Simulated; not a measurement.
# Be chain started as a strip of triangles: one chain at several levels of theory, part 2 of 4

Wanted: the relaxed geometry and the open channels of the Be chain started as a strip of triangles, by several methods.

DFT PBE, plane waves, PAW; relaxation of a chain's period (the session's first sound run).

So far. Step 2 (Relaxation of atoms and period, level PBE, cutoff 420 …): The cell's length comes to 2.158 Å with no moment. That is +15 % against the start, more than a small adjustment.

## Step 3: The perfect wire, level PBE, k-mesh 1×1×38

This step: DFT PBE, plane waves, PAW; channels and complex bands of a perfect chain.

At the relaxed period the Bloch states of the perfect chain are found at each energy: those that move forward count the open channels, and those that decay describe how a disturbance dies away inside the wire itself. An energy step of 0.035 eV is under the 0.039 eV that the program asks for its thermal average at 300 K.

input.yaml reads:

```yaml
crystal:
  lattice:
    - [9.0, 0.0, 0.0]
    - [0.0, 7.5, 0.0]
    - [0.0, 0.0, 2.1577247137]
  atoms:
    - { symbol: Be, position: [0.402366666, 0.5, 0.0] }
    - { symbol: Be, position: [0.597633334, 0.5, 0.5] }
kpoints:
  mp_grid: { grid: [1, 1, 38] }
  band_path: { path: ["Γ", Z], npoints: 60 }
scf:
  occupations: { method: fermi_dirac, width: 0.05 }
hamiltonian:
  xc: pbe
output:
  transmission:
    e_range: [-2, 2]
    de: 0.035
    kmesh: [1, 1]
    reduced_basis: true
    leads: [[0, 0]]
  dos: { projected: true, e_range: [-6, 4] }
  write_potential: true
  write_density: true
  volumetric_format: npy
  elf: true
```

Run with:

```sh
dft run input.yaml --threads 4 --pin off --max-ram 8192MiB --backend cpu --events-out ev --progress --plain --runs-dir out
```

Numbers of over 12 decimals in the logs are rounded to 6 here.

What it wrote:

```text
[...]
Crystal: 2 atoms, lattice volume = 145.646 Å³
Basis set: ecut = 420 eV, 2865 PW (Γ)
Bands: 6, of which v1, the nominal top of the filled ones, is band 2 counted from 1 (1 counted from 0)
Symmetry: 8 space group operations
[...]
k-points: 20 of 38
[...]
SCF iter   1: F=—  HF=-181.901133 eV  |F-HF|=—  |Δ(HF+E_count)|=         —  Δρ=1.70e-3  dr2=7.71e-3  ethr=1.77e-3  ⟨swp⟩=7.9  Hψ=1333  notcnv=0
[...]
SCF iter   6: F=-181.904941 eV  HF=-181.904941 eV  |F-HF|=1.88e-9  |Δ(HF+E_count)|=   2.00e-7  Δρ=6.27e-7  dr2=8.11e-10  ethr=9.80e-10  ⟨swp⟩=1.7  Hψ=482  notcnv=0
SCF 1 converged in 6 iterations: F = -181.904941 eV  dr2 = 8.11e-10
[...]
NSCF: frozen V_eff on 61 k-points
transmission: 3 of 18 steps passed
transmission: 6 of 18 steps passed
[...]
transmission: 18 of 18 steps passed
WARN: The output density's exchange-correlation potential varies sharply where the density is thin. Do not read a vacuum level from v_tot or v_xc, or from such a field of the output density. On a cell that repeats whose density bears no net charge and no dipole along the vacuum's axis use v_es (v_loc + v_h of the components); under efield.dipole_correction with no amplitude use v_es + v_field, which holds any externa [...]
SCF converged after 6 iterations
Free energy (F): -181.904941 eV
[...]
Internal energy: -181.891805 eV  (E = F + TS)
E sigma→0 (E₀):  -181.898373 eV
Entropy (-TS):   -0.013136 eV (-6.568 meV/atom)
Fermi energy:    -3.089595 eV
[...]
--- Band table (eV; the first three rows and the last of 20) ---
[...]
--- Transmission ---
  basis      : 595 plane waves across, 3 finite elements along
  points     : 1, standing for a mesh of 1 x 1
  filling    : by the input's occupations and mesh, since the crystals that have channels conduct as metals do. If one of these is a semiconductor, that mesh has misplaced its level
  energies   : 115 from -2.000000 to 1.990000 eV about the Fermi level, 0.035000 eV apart; the leads are filled to 0.000000 eV, and channels, transmission and decay are at -0.005000 eV
  crystal 0  : Be2, at the sites [0, 0], period 2.1577 Å: whole cells are its period
    offset         : up to 0.0000 Å between an atom of the period and one for which it stands
    filled         : 1.1 meV over the level at which it is neutral
    channels       : 3.000000e0 a spin
    conductance    : 3.4435e14 S/m² at 300 K; may be off by some 0.0 % by where its bands' edges are placed, 0.0 % from the distance to neutral
```

Run time: 9.4 s. Hardware: 4 threads of Intel Xeon 6975P-C (Granite Rapids), shared host; peak memory 0.53 GiB.

This step gave:

| Property | Result |
| --- | --- |
| energy at zero smearing | -181.8984 eV |
| channels at the energy nearest the Fermi level, one spin | 3 |
| conductance of the lead as this run defines it | 3.000 G₀ |
| band gap | 0 eV |

Open channels of the lead, one spin against energy, zero at the Fermi level:

energy (eV), open channels of the lead, one spin and a bar from the least value:
```
    -2.00       1.00 
    -1.90       1.00 
    -1.79       1.00 
    -1.69       2.00 ###############
    -1.58       2.00 ###############
    -1.48       2.00 ###############
    -1.37       2.00 ###############
    -1.23       2.00 ###############
    -1.12       2.00 ###############
    -1.02       2.00 ###############
    -0.92       2.00 ###############
    -0.81       2.00 ###############
    -0.70       2.00 ###############
    -0.60       2.00 ###############
    -0.49       2.00 ###############
    -0.39       3.00 ##############################
    -0.28       3.00 ##############################
    -0.18       3.00 ##############################
    -0.07       3.00 ##############################
    -0.01       3.00 ##############################
     0.07       3.00 ##############################
     0.17       3.00 ##############################
     0.28       1.00 
     0.38       2.00 ###############
     0.48       2.00 ###############
     0.59       2.00 ###############
     0.69       2.00 ###############
     0.80       2.00 ###############
     0.91       2.00 ###############
     1.01       2.00 ###############
     1.11       2.00 ###############
     1.22       2.00 ###############
     1.36       2.00 ###############
     1.47       2.00 ###############
     1.57       2.00 ###############
     1.68       2.00 ###############
     1.78       2.00 ###############
     1.89       2.00 ###############
     1.99       2.00 ###############
```

The slowest values at each energy, most degenerate partners merged, listed up to 1.5 1/Å. Im kz of the slowest decaying states against energy, zero at the Fermi level:

| energy (eV) | decay 1 (Å⁻¹) | decay 2 (Å⁻¹) | decay 3 (Å⁻¹) | decay 4 (Å⁻¹) |
| --- | --- | --- | --- | --- |
| -2.000 | 0.335 | 0.643 | 0.800 | 1.18 |
| -1.790 | 0.185 | 0.597 | 0.764 | 1.16 |
| -1.615 | 0.556 | 0.732 | 1.14 | 1.24 |
| -1.405 | 0.503 | 0.693 | 1.11 | 1.22 |
| -1.195 | 0.443 | 0.651 | 1.09 | 1.20 |
| -0.985 | 0.374 | 0.606 | 1.06 | 1.17 |
| -0.810 | 0.304 | 0.565 | 1.04 | 1.15 |
| -0.600 | 0.190 | 0.513 | 1.01 | 1.13 |
| -0.390 | 0.454 | 0.982 | 1.10 | 1.19 |
| -0.215 | 0.399 | 0.958 | 1.08 | 1.17 |
| -0.005 | 0.320 | 0.928 | 1.05 | 1.14 |
| 0.205 | 0.214 | 0.897 | 1.02 | 1.12 |
| 0.415 | 0.134 | 0.865 | 0.995 | 1.09 |
| 0.590 | 0.187 | 0.838 | 0.971 | 1.07 |
| 0.800 | 0.230 | 0.803 | 0.941 | 1.05 |
| 1.010 | 0.261 | 0.767 | 0.91 | 1.02 |
| 1.185 | 0.281 | 0.736 | 0.883 | 0.995 |
| 1.395 | 0.299 | 0.697 | 0.850 | 0.967 |
| 1.605 | 0.314 | 0.655 | 0.816 | 0.938 |
| 1.815 | 0.325 | 0.610 | 0.780 | 0.908 |

Electronic bands along the path, in eV, zero at the Fermi level:

| point | band 1 | band 2 | band 3 | band 4 | band 5 | band 6 |
| --- | --- | --- | --- | --- | --- | --- |
| Γ | -5.71 | -1.70 | -0.47 | 0.37 | 3.18 | 4.03 |
| halfway | -4.35 | -0.46 | 1.48 | 2.32 | 5.09 | 5.93 |
| Z | -0.85 | -0.85 | 6.06 | 6.06 | 6.92 | 6.92 |

The electronic bands as a text plot (rows in eV, shown from -5.7 to 4.0 only):

```
    3.8 |              ****                  ***  *
    3.4 |    **********                    **   **
    3.0 |****                           ***   **
    2.6 |                            ***   ***
    2.2 |                          **   ***
    1.8 |                      ****  ***
    1.4 |                  ****    **
    1.0 |             *****     ***
    0.6 | ************     *****
    0.2 |*             ****                **************
   -0.2 |    **********              ******              *****
   -0.6 |****                   *****                         ***
   -1.0 |                *******                              ***
   -1.4 |     ***********                                  ***
   -1.9 |*****                                          ***
   -2.3 |                                            ***
   -2.7 |                                          **
   -3.1 |                                      ****
   -3.5 |                                  ****
   -3.9 |                              ****
   -4.3 |                           ***
   -4.7 |                      *****
   -5.1 |               *******
   -5.5 |***************
         Γ                                                      Z
```

Valence density in the ca plane at fractional y = 0.500, with atoms of Be within 0.2 Å of it. It is the smooth field of the valence electrons, not physical close to the nuclei.

Ten even steps from '_' (0.00 e/Å³) to '@' (0.37 e/Å³), each cell a mean:
```
______________________
______________________
______________________
______________________
______________________
........________......
::::::::::::::::::::::
========--------======
%%####**==::::==**####
@@@@@@##==::::==##@@@@
@@@@@@%%**++++**%%@@@@
%%@@@@%%%%%%%%%%%%@@@@
**##%%@@@@@@@@@@@@%%##
::==##@@@@@@@@@@@@##==
..--**%%@@@@@@@@%%**--
----++++********++++--
::::----------------::
......................
______________________
______________________
______________________
______________________
______________________
______________________
```
Columns run along c (2.2 Å), rows up along a (9.0 Å). Atoms in or near the plane, at fractional coordinates: Be at (0.00, 0.40), Be at (0.50, 0.60).

Electrostatic potential energy in the ca plane at fractional y = 0.500, with atoms of Be within 0.2 Å of it. With pseudopotentials it is smooth inside the atoms' cores, unlike the true potential.

Values in eV, 24 rows by 11 columns, each cell a mean:
```
  1   1   1   1   1   1   1   1   1   1   1
  1   1   1   1   1   1   1   1   1   1   1
  1   1   1   1   1   1   1   1   1   1   1
  1   1   1   1   1   1   1   1   1   1   1
  1   1   1   1   1   1   1   1   1   1   1
  1   1   0   0   0  -1  -1   0   0   0   1
  0  -1  -1  -2  -3  -4  -4  -3  -2  -1  -1
 -2  -3  -5  -8 -13 -16 -16 -13  -8  -5  -3
 -4  -6 -11 -24 -37 -43 -43 -37 -24 -11  -6
 -5  -6 -15 -31 -45 -47 -47 -45 -31 -15  -6
 -4  -5  -9 -19 -30 -36 -36 -30 -19  -9  -5
 -7  -7  -7  -8 -10 -12 -12 -10  -8  -7  -7
-24 -22 -16  -9  -6  -5  -5  -6  -9 -16 -22
-45 -44 -34 -19  -8  -5  -5  -8 -19 -34 -44
-47 -47 -37 -21  -9  -5  -5  -9 -21 -37 -47
-30 -27 -19 -10  -5  -3  -3  -5 -10 -19 -27
 -7  -7  -5  -3  -2  -1  -1  -2  -3  -5  -7
 -2  -2  -1  -1   0   0   0   0  -1  -1  -2
  0   0   0   1   1   1   1   1   1   0   0
  1   1   1   1   1   1   1   1   1   1   1
  1   1   1   1   1   1   1   1   1   1   1
  1   1   1   1   1   1   1   1   1   1   1
  1   1   1   1   1   1   1   1   1   1   1
  1   1   1   1   1   1   1   1   1   1   1
```
Columns run along c (2.2 Å; values clipped at the 3rd and 97th percentile), rows up along a (9.0 Å). Atoms in or near the plane, at fractional coordinates: Be at (0.00, 0.40), Be at (0.50, 0.60).

ELF in the ca plane at fractional y = 0.500, with atoms of Be within 0.2 Å of it. It is the smooth field of the valence electrons, not physical close to the nuclei.

Ten even steps from '0' (0.00) to '9' (0.98), each cell a mean:
```
00000000000
00000000000
00000000000
22211111122
55433223345
77765445677
99875445789
99974224799
99961001699
99950000599
99862112689
88777667778
34678888764
00379999730
00389999830
01589999851
34689999864
45678888765
33456666543
22223333222
00011111100
00000000000
00000000000
00000000000
```
Columns run along c (2.2 Å), rows up along a (9.0 Å). Atoms in or near the plane, at fractional coordinates: Be at (0.00, 0.40), Be at (0.50, 0.60).

By hand: the program gives 3.4435 × 10^14 S/m² over the cell's cross-section of 67.50 Å² = 6.750 × 10^-19 m², so one cell conducts 2.324 × 10^-4 S. Divided by G0 = 2e²/h = 7.748 × 10^-5 S this is 3.00 G0, a resistance of 4.30 kΩ.

At the computed energy nearest the Fermi level there are 3 channels a spin, and the thermal average gives 3.00 G₀.

## Step 4: Relaxing the period

This step: DFT LDA, plane waves, PAW; relaxation of a chain's period.

The relaxation is repeated under another functional. LDA has no gradient terms and tends to overbind, so it marks the short end of the likely bond lengths.

input.yaml reads:

```yaml
crystal:
  lattice:
    - [9.0, 0.0, 0.0]
    - [0.0, 7.5, 0.0]
    - [0.0, 0.0, 1.87872]
  atoms:
    - { symbol: Be, position: [0.410826667, 0.5, 0.0], spin: 0.5 }
    - { symbol: Be, position: [0.589173333, 0.5, 0.5], spin: 0.5 }
magnetization:
  spin_polarized: true
kpoints:
  mp_grid: { grid: [1, 1, 43] }
scf:
  occupations: { method: fermi_dirac, width: 0.05 }
hamiltonian:
  xc: lda
relax:
  cell: { fix: [a, b, alpha, beta, gamma] }
  max_steps: 60
```

What it wrote:

```text
[...]
Crystal: 2 atoms, lattice volume = 126.814 Å³
Basis set: ecut = 420 eV, 2465 PW (Γ)
Bands: 7, of which v1, the nominal top of the filled ones, is band 2 counted from 1 (1 counted from 0)
Symmetry: 8 space group operations
[...]
k-points: 22 of 43
[...]
Starting moments: Σ|m| = 1 μB on 2 of 2 sites
[...]
0.000000       0.091900      -0.000000
       -0.000000      -0.000000       0.006776
  P = ⅓ Tr σ = 0.0773 GPa (0.773 kbar)
--- Relaxed structure (5 steps of the walk, 5 accepted, 1 SCFs on fresh bases) ---
[...]
cell:  # Å, volume = 144.1272 Å³
    - [9.0, 0, 0]
    - [0, 7.5, 0]
    - [0, 0, 2.135218]
  atoms:
    - { symbol: Be, position: [0.403958, 0.500000, 0] }
    - { symbol: Be, position: [0.596042, 0.500000, 0.500000] }
[key lines of the parts left out:]
SCF converged after 6 iterations
Magnetization: 0.0000 μB (2.0000 up, 2.0000 down)
Free energy (F): -172.427307 eV
Fermi energy:    -3.249285 eV
```

It took 5.4 s on 4 threads; peak memory 0.4 GiB.

Relaxation path:

| step | energy less that of the first step (eV) | largest force component (eV/Å) | pressure (GPa) | volume (Å³) |
| --- | --- | --- | --- | --- |
| 1 | 0.0000 | 1.4586 | 4.07 | 126.81 |
| 2 | -0.3220 | 0.7812 | 2.30 | 133.02 |
| 3 | -0.4820 | 0.2342 | 0.88 | 139.19 |
| 4 | -0.5126 | 0.0047 | -0.02 | 144.90 |
| 5 | -0.5133 | 0.0083 | 0.07 | 144.13 |
| 6* | -0.5148 | 0.0089 | 0.08 | 144.13 |

Relaxation steps marked * repeat the geometry before them on a plane-wave basis chosen anew for their cell, so energy and pressure can jump there.

Forces are held to the 8 operations that the run works with; a distortion that breaks them can't arise in this run.

| cell as run | before | after | change |
| --- | --- | --- | --- |
| c (Å) | 1.879 | 2.135 | +13.7 % |

The atoms that moved most (Å, along periodic axes as changes of fractional coordinates times the final cell, across vacuum about the mean position):

| atom | dx | dy | dz | length |
| --- | --- | --- | --- | --- |
| Be1 | -0.062 | 0.000 | 0.000 | 0.062 |
| Be2 | 0.062 | 0.000 | 0.000 | 0.062 |

The relaxed structure:

```
Be
1.0
     9.00000    0.00000    0.00000
     0.00000    7.50000    0.00000
     0.00000    0.00000    2.13522
Be
2
Direct
  0.40396 0.50000 0.00000
  0.59604 0.50000 0.50000
```

The cell's length comes to 2.135 Å, -1.0 % against the first run, with no moment. That is +14 % against the start, more than a small adjustment.

## Step 5: Bands of the perfect wire, level LDA, k-mesh 1×1×38

This step: DFT LDA, plane waves, PAW; channels and complex bands of a perfect chain.

The channels are counted again under LDA, at the period that it gave.

input.yaml reads:

```yaml
crystal:
  lattice:
    - [9.0, 0.0, 0.0]
    - [0.0, 7.5, 0.0]
    - [0.0, 0.0, 2.1352183897]
  atoms:
    - { symbol: Be, position: [0.403958406, 0.5, 0.0] }
    - { symbol: Be, position: [0.596041594, 0.5, 0.5] }
kpoints:
  mp_grid: { grid: [1, 1, 38] }
  band_path: { path: ["Γ", Z], npoints: 60 }
scf:
  occupations: { method: fermi_dirac, width: 0.05 }
hamiltonian:
  xc: lda
output:
  transmission:
    e_range: [-2, 2]
    de: 0.035
    kmesh: [1, 1]
    reduced_basis: true
    leads: [[0, 0]]
  dos: { projected: true, e_range: [-6, 4] }
```

What it wrote:

```text
[...]
Crystal: 2 atoms, lattice volume = 144.127 Å³
Basis set: ecut = 420 eV, 2849 PW (Γ)
Bands: 6, of which v1, the nominal top of the filled ones, is band 2 counted from 1 (1 counted from 0)
Symmetry: 8 space group operations
[...]
k-points: 20 of 38
[...]
Fermi energy:    -3.249150 eV
[...]
--- Band table (eV; the first three rows and the last of 20) ---
[...]
--- Transmission ---
  basis      : 595 plane waves across, 3 finite elements along
  points     : 1, standing for a mesh of 1 x 1
[...]
crystal 0  : Be2, at the sites [0, 0], period 2.1352 Å: whole cells are its period
[...]
filled         : 0.3 meV under the level at which it is neutral
    channels       : 3.000000e0 a spin
[...]
[key lines of the parts left out:]
SCF converged after 6 iterations
Free energy (F): -172.427232 eV
```

The job ended after 9.2 s (4 threads; peak memory 0.54 GiB; 28 s of CPU time).

At the computed energy nearest the Fermi level there are 3 channels a spin, and the thermal average gives 3.00 G₀.

## Step 6: Relaxation of atoms and period

This step: DFT RPBE, plane waves, PAW; relaxation of a chain's period.

The relaxation is repeated under another functional. RPBE strengthens the exchange enhancement and tends to longer, weaker bonds than PBE.

input.yaml reads:

```yaml
crystal:
  lattice:
    - [9.0, 0.0, 0.0]
    - [0.0, 7.5, 0.0]
    - [0.0, 0.0, 1.87872]
  atoms:
    - { symbol: Be, position: [0.410826667, 0.5, 0.0], spin: 0.5 }
    - { symbol: Be, position: [0.589173333, 0.5, 0.5], spin: 0.5 }
magnetization:
  spin_polarized: true
kpoints:
  mp_grid: { grid: [1, 1, 43] }
scf:
  occupations: { method: fermi_dirac, width: 0.05 }
hamiltonian:
  xc: rpbe
relax:
  cell: { fix: [a, b, alpha, beta, gamma] }
  max_steps: 60
```

What it wrote:

```text
[...]
Crystal: 2 atoms, lattice volume = 126.814 Å³
Basis set: ecut = 420 eV, 2465 PW (Γ), exchange–correlation on 128×108×30 points (8 copies of the dense FFT grid, shifted against one another)
Bands: 7, of which v1, the nominal top of the filled ones, is band 2 counted from 1 (1 counted from 0)
Symmetry: 8 space group operations
[...]
0.000000       0.086560       0.000000
        0.000000       0.000000       0.019686
  P = ⅓ Tr σ = 0.0899 GPa (0.899 kbar)
--- Relaxed structure (6 steps of the walk, 6 accepted, 1 SCFs on fresh bases) ---
[...]
cell:  # Å, volume = 146.7737 Å³
    - [9.0, 0, 0]
    - [0, 7.5, 0]
    - [0, 0, 2.174425]
  atoms:
    - { symbol: Be, position: [0.401304, 0.5, 0] }
    - { symbol: Be, position: [0.598696, 0.5, 0.500000] }
[key lines of the parts left out:]
SCF converged after 5 iterations
Magnetization: -0.0000 μB (2.0000 up, 2.0000 down)
Free energy (F): -183.964457 eV
Fermi energy:    -3.013823 eV
```

Wall time 7.9 s (4 threads); peak memory 0.45 GiB.

The steps of the relaxation:

| step | energy less that of the first step (eV) | largest force component (eV/Å) | pressure (GPa) | volume (Å³) |
| --- | --- | --- | --- | --- |
| 1 | 0.0000 | 1.8488 | 4.87 | 126.81 |
| 2 | -0.4119 | 0.9997 | 2.88 | 133.00 |
| 3 | -0.6370 | 0.3376 | 1.31 | 139.18 |
| 4 | -0.7080 | 0.0645 | 0.26 | 145.52 |
| 5 | -0.7099 | 0.0131 | 0.08 | 146.64 |
| 6 | -0.7099 | 0.0013 | 0.08 | 146.77 |
| 7* | -0.7116 | 0.0009 | 0.09 | 146.77 |

Relaxation steps marked * repeat the geometry before them on a plane-wave basis chosen anew for their cell, so energy and pressure can jump there.

Forces are held to the 8 operations that the run works with; a distortion that breaks them can't arise in this run.

| cell as run | before | after | change |
| --- | --- | --- | --- |
| c (Å) | 1.879 | 2.174 | +15.7 % |

The atoms that moved most (Å, along periodic axes as changes of fractional coordinates times the final cell, across vacuum about the mean position):

| atom | dx | dy | dz | length |
| --- | --- | --- | --- | --- |
| Be1 | -0.086 | 0.000 | 0.000 | 0.086 |
| Be2 | 0.086 | 0.000 | 0.000 | 0.086 |

Final coordinates:

```xyz
2
Lattice="9.0000 0.0000 0.0000 0.0000 7.5000 0.0000 0.0000 0.0000 2.1744" Properties=species:S:1:pos:R:3
Be    3.6117    3.7500    0.0000
Be    5.3883    3.7500    1.0872
```

The cell's length comes to 2.174 Å, +0.8 % against the first run, with no moment. That is +16 % against the start, more than a small adjustment.

(Part 2 of 4 ends here.)

[Logs are printed without paths, hosts, clocks, repeated set-up lines and the standing remarks that a program may print on its own settings, such as how far it seeks lower states.]

[Hosts, paths, dates, database ids (printed as entryN), source tags and the programs' standing remarks are cut or masked in the printed files.]
